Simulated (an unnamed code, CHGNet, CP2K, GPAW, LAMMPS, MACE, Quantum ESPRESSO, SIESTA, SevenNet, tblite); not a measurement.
# Water on Al(111) at 330 K (96 atoms): atom by atom

This is the geometry as built. Method: Kohn-Sham DFT, PBE, PAW, atomic orbitals (dzp); LCAO dzp; h 0.18 Å; other mixer settings; levels smeared at 580 K; far from plane-wave PBE on this cell, through basis, grid or potentials (GPAW 26.7.0); Γ point.

Extended XYZ; positions in Å, forces in eV/Å:

```xyz
96
Lattice="8.591 0.000 0.000 0.000 9.920 0.000 0.000 0.000 23.017" Properties=species:S:1:pos:R:3:forces:R:3 pbc="T T T"
Al 1.432 0.827 0.000 0.091 -0.065 0.443
Al 4.296 0.827 0.000 -0.067 -0.009 0.401
Al 7.160 0.827 0.000 -0.035 -0.124 0.380
Al 0.000 3.307 0.000 -0.021 -0.032 0.442
Al 2.864 3.307 0.000 -0.016 -0.027 0.404
Al 5.728 3.307 0.000 0.024 0.013 0.382
Al 1.432 5.787 0.000 0.030 -0.005 0.360
Al 4.296 5.787 0.000 -0.011 -0.046 0.374
Al 7.160 5.787 0.000 -0.022 0.014 0.331
Al 0.000 8.267 0.000 -0.001 0.015 0.386
Al 2.864 8.267 0.000 -0.065 -0.053 0.377
Al 5.728 8.267 0.000 0.067 -0.030 0.359
Al 0.000 1.653 2.338 0.002 -0.009 0.017
Al 2.864 1.653 2.338 0.041 0.000 -0.050
Al 5.728 1.653 2.338 -0.036 0.001 -0.010
Al 1.432 4.133 2.338 0.043 0.004 -0.022
Al 4.296 4.133 2.338 0.010 -0.020 0.019
Al 7.160 4.133 2.338 -0.033 -0.058 -0.066
Al 0.000 6.614 2.338 0.064 0.057 0.015
Al 2.864 6.614 2.338 -0.058 -0.021 -0.036
Al 5.728 6.614 2.338 -0.004 0.013 -0.005
Al 1.432 9.094 2.338 -0.051 0.019 -0.021
Al 4.296 9.094 2.338 -0.004 0.049 -0.038
Al 7.160 9.094 2.338 0.019 -0.003 -0.046
Al 0.000 0.000 4.676 -0.034 0.116 -0.501
Al 2.864 0.000 4.676 -0.111 -0.112 -0.939
Al 5.728 0.000 4.676 0.088 0.124 -0.203
Al 1.432 2.480 4.676 -0.030 0.038 -0.538
Al 4.296 2.480 4.676 -0.040 0.022 -0.712
Al 7.160 2.480 4.676 0.079 -0.037 -0.575
Al 0.000 4.960 4.676 0.092 -0.093 -0.575
Al 2.864 4.960 4.676 -0.068 -0.078 -0.395
Al 5.728 4.960 4.676 -0.128 -0.116 -0.822
Al 1.432 7.440 4.676 0.014 0.044 -0.610
Al 4.296 7.440 4.676 0.074 0.131 -0.676
Al 7.160 7.440 4.676 -0.058 0.088 -0.579
O 6.290 3.516 12.144 0.489 -0.152 0.608
H 5.717 3.759 11.362 -0.666 0.045 -0.034
H 5.794 3.707 12.992 0.163 -0.047 -0.880
O 2.577 2.082 11.566 -0.352 -0.822 0.450
H 3.376 2.532 11.169 -0.150 0.424 -0.193
H 1.997 2.765 12.012 0.232 -0.098 -0.742
O 0.189 7.084 10.898 -0.058 0.014 0.093
H 0.186 6.234 11.424 0.619 -0.231 -0.446
H 0.615 6.923 10.008 -0.081 -0.244 0.383
O 3.403 6.186 9.922 -0.118 -0.718 1.303
H 3.503 6.580 9.009 0.343 0.296 0.037
H 3.972 6.694 10.568 -0.174 -0.077 -0.727
O 3.577 9.903 9.878 -0.393 -0.263 -0.078
H 2.978 0.624 10.358 0.750 0.108 0.516
H 4.490 0.010 10.286 -0.383 0.518 -0.012
O 0.727 7.769 7.813 0.309 0.233 0.678
H 0.220 7.184 7.181 -0.330 0.341 0.187
H 0.157 8.546 8.080 0.246 -0.534 -0.537
O 5.985 0.890 7.373 -0.696 0.778 -0.525
H 5.878 9.838 7.583 0.319 -0.155 0.540
H 6.824 1.232 7.794 0.323 -0.780 0.035
O 0.373 4.313 8.456 0.523 0.140 0.477
H 8.529 3.422 8.326 -0.038 0.219 -0.182
H 8.451 5.010 7.956 -0.560 -0.177 0.168
O 6.242 7.851 10.939 -0.919 0.138 -0.253
H 6.281 8.699 11.468 0.177 -0.211 -0.242
H 7.086 7.333 11.079 0.152 0.503 -0.168
O 4.366 3.484 10.160 0.450 -0.373 0.547
H 4.689 3.224 9.250 -0.191 0.478 0.102
H 3.772 4.285 10.086 0.255 0.488 -0.561
O 5.504 3.567 7.351 0.560 0.680 0.507
H 5.563 2.569 7.347 -0.460 -0.231 -0.187
H 4.545 3.845 7.303 -0.304 -0.528 0.045
O 3.445 7.343 7.624 0.336 -0.019 0.217
H 2.468 7.543 7.697 -0.435 0.176 -0.347
H 3.594 6.678 6.893 -0.336 0.015 -0.164
O 2.830 3.690 7.481 0.538 0.336 -0.139
H 2.061 4.255 7.780 -0.420 -0.684 0.228
H 2.578 2.724 7.541 -0.056 0.105 0.077
O 8.366 1.470 8.297 0.232 0.423 0.461
H 0.591 1.292 7.749 0.120 -0.214 0.288
H 8.567 1.296 9.261 0.165 -0.149 -0.375
O 7.256 6.056 7.255 0.610 -0.425 -0.001
H 6.663 5.327 6.911 -0.041 0.189 0.292
H 6.699 6.845 7.514 -0.685 0.297 0.367
O 2.573 0.730 7.488 -1.051 0.783 0.067
H 3.265 0.376 6.859 0.124 0.075 0.501
H 2.775 0.417 8.416 1.031 -0.375 -0.047
O 6.388 0.829 11.140 -0.644 -0.313 -0.307
H 6.232 1.707 11.592 0.387 -0.168 0.129
H 7.349 0.570 11.237 0.167 0.307 0.192
O 0.510 4.072 11.410 0.147 0.463 0.409
H 8.190 3.753 11.668 -0.065 0.234 -0.368
H 0.521 4.302 10.437 -0.351 -0.429 -0.023
O 5.850 8.218 8.096 0.817 0.218 -0.337
H 4.864 8.093 7.979 -0.242 -0.320 0.262
H 6.080 8.164 9.067 -0.360 -0.023 0.630
O 0.331 9.815 11.313 0.257 0.458 -0.265
H 0.349 8.817 11.251 0.371 -0.062 -0.017
H 1.264 0.239 11.412 -0.491 -0.191 0.163
```

The network of contacts between molecules at the start is that of the classical potential that made the cell, and needn't be the one that DFT or experiment would give. The functional has no dispersion term, which matters for the binding between molecules or layers. Only the Γ point is sampled, in a cell whose shortest periodic width is 9 Å.

The r.m.s. force component is 0.357 eV/Å; the longest force, 1.49 eV/Å, acts on O46.

Measured cost: 11 min on 2 MPI ranks of Arm Neoverse N1, shared host (GPAW, single point, PBE, Al9H10O5, 96 atoms, k-mesh 1×1×1, basis dzp).

[Logs are printed without paths, hosts, clocks, repeated set-up lines and the standing remarks that a program may print on its own settings, such as how far it seeks lower states.]

[Hosts, paths, dates, database ids (printed as entryN), source tags and the programs' standing remarks are cut or masked in the printed files.]

[This study's Quantum ESPRESSO runs used version 7.5.]
